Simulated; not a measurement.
# Random fluorite-type alloy of CaF2 and CdF2 (96 atoms) under strain: runs compared

Aim: relax random fluorite-type alloy of CaF2 and CdF2 (96 atoms), then change its volume and shape to read moduli from the stress.

Computed with an electronic-structure code: Kohn-Sham DFT, revPBE, PAW (set soft_2), plane waves.

## Step 1: The cell as built

The cell holds 96 atoms: 20 Ca, 64 F and 12 Cd. Its edges and angles: a = 10.871 Å, b = 10.871 Å, c = 10.871 Å, α = 90.0°, β = 90.0°, γ = 90.0°. It derives from CaF2 (fluorite-type) and CdF2, repeated 2×2×2. Fluorite-type CaF2, 2 x 2 x 2 conventional cells, 12 of 32 Ca sites given to Cd at random (x = 0.375), lattice by Vegard's rule (a = 5.436 Å); every coordinate displaced by a Gaussian of 0.09 Å.

What the set-up can't give: Sampling is at Γ alone.

## Step 2: The reference run

The reference is a single point at the end of the relaxation.

Every strained cell starts from the geometry of this run, and its atoms are relaxed with the cell held.

Its input, with most atom lines left out:

```yaml
crystal:
  lattice:
    - [11.14923, -0.00044, -0.00031]
    - [-0.00044, 11.14892, 0.00202]
    - [-0.00031, 0.00202, 11.14882]
  atoms:
    - { symbol: Ca, position: [0.99962, 0.99837, 0.99915] }
    - { symbol: F, position: [0.12481, 0.12376, 0.12447] }
    - { symbol: F, position: [0.37453, 0.37374, 0.37434] }
    - { symbol: Ca, position: [0.99977, 0.24914, 0.24972] }
    - { symbol: F, position: [0.12475, 0.3739, 0.37457] }
    - { symbol: F, position: [0.37497, 0.12358, 0.12451] }
    - { symbol: Ca, position: [0.25009, 0.9986, 0.24947] }
    [... atom lines 8 to 96 left out ...]
kpoints:
  mp_grid: { grid: [1, 1, 1] }
hamiltonian:
  xc: revpbe
scf:
  occupations: { method: fixed }
output:
  forces: true
  stress: true
  populations: intrinsic
  dos:
    method: { smearing: { sigma: 0.1 } }
    de: 0.1
    projected: { site_lists: { Ca: [Ca], Cd: [Cd], F: [F] } }
  eigenvalues: true
  write_density: true
  write_potential: true
  volumetric_format: npy
```

| Quantity | Value |
| --- | --- |
| free energy per atom | -1953.0026 eV/atom |
| r.m.s. force component | 0.00059 eV/Å |
| pressure | 0.02308 GPa |

Filled and empty levels are parted by 4.46 eV at Γ alone; the mesh holds the band edges only if they fold onto it, so the gap at this level can be narrower or closed, while semilocal functionals tend to narrow gaps against experiment.

## Step 3: The runs

Each row is one run, on 4 threads of Arm Neoverse V1, shared host. The free energy is the program's total, comparable only between runs with the same functional, potentials and atoms.

```tsv
run	atoms	outcome	ionic steps, all passes	free energy (eV)	time	host memory (GiB)
Single point at the start	96	converged	-	-187478.304	20 s	1.9
Cell and atoms relaxed	96	converged	8	-187488.248	2.9 min	2.0
Single point at the relaxed geometry	96	converged	-	-187488.248	44 s	2.1
Volume -3 %	96	converged	2	-187487.905	54 s	2.1
Volume +3 %	96	converged	2	-187487.970	54 s	2.2
Volume -6 %	96	converged	2	-187486.948	51 s	2.0
Volume +6 %	96	converged	2	-187487.195	54 s	2.3
Volume -10 %	96	converged	2	-187484.347	56 s	1.9
Stretched by 1 % along x	96	converged	2	-187488.176	53 s	2.2
Compressed by 1 % along x	96	converged	2	-187488.178	55 s	2.1
Sheared by 2 % in xy	96	converged	2	-187488.202	52 s	2.1
```

In some runs the program notes that the SCF threshold is loose for the stress.

## Step 4: Pressure against volume

Atoms are relaxed at each volume, in the scaled cell.

```tsv
volume change (%)	volume (Å³/atom)	energy change (meV/atom)	pressure (GPa)	largest move on relaxing (Å)	bonds	gap (eV)
-10	12.992	40.63	9.84	0.01	256	4.94
-6	13.569	13.54	5.25	0.00	256	4.76
-3	14.003	3.57	2.41	0.00	256	4.61
+0	14.436	0.00	0.02	-	256	4.46
+3	14.869	2.90	-2.00	0.00	256	4.32
+6	15.302	10.97	-3.72	0.00	256	4.18
```

## Step 5: Uniaxial strain and shear

Stress (GPa, compression positive) less that of the relaxed cell, atoms relaxed:

```tsv
strain	xx	yy	zz	xy	energy change (meV/atom)
stretched by 1 % along x	-1.415	-0.365	-0.366	0.000	0.75
compressed by 1 % along x	1.468	0.392	0.393	0.000	0.73
sheared by 2 % in xy	0.034	0.034	0.029	-0.428	0.48
```

## Step 6: Outcome

The bulk modulus, from the slope of pressure against ln V over the three points nearest the relaxed volume, is 73.5 GPa; a quadratic over all points gives a pressure derivative of about 4.9. The gap goes from 4.94 eV at the smallest volume to 4.18 eV at the largest, -4.7 eV per unit of ln V by a straight line, on the run's k-points. In the Cartesian axes of the cell, finite differences give C11 = 144, C12 = 37.8, C13 = 37.9 and C66 = 21.4 GPa (the shear of 2 % is the engineering strain, εxy = 0.01). The mean of C11, C12 and C13, which equals the bulk modulus in a cubic or isotropic solid, is 73.3 GPa: it agrees with the bulk modulus within 10 %.

**Limits.** Strains are finite and relaxations stop at the force tolerance of the input, which can leave moduli too stiff; they are those of a static cell at zero temperature. Volumes are changed with the cell's shape held, so in an anisotropic solid the modulus lies over the one under free hydrostatic load. The program notes that the SCF threshold of the relaxations is loose for the stress. The host structure and its lattice constant were typed by rule, without a check against the phase diagram.

The DFT runs together took 11 min of wall time.

[Logs are printed without paths, hosts, clocks, repeated set-up lines and the standing remarks that a program may print on its own settings, such as how far it seeks lower states.]

[Hosts, paths, dates, database ids (printed as entryN), source tags and the programs' standing remarks are cut or masked in the printed files.]
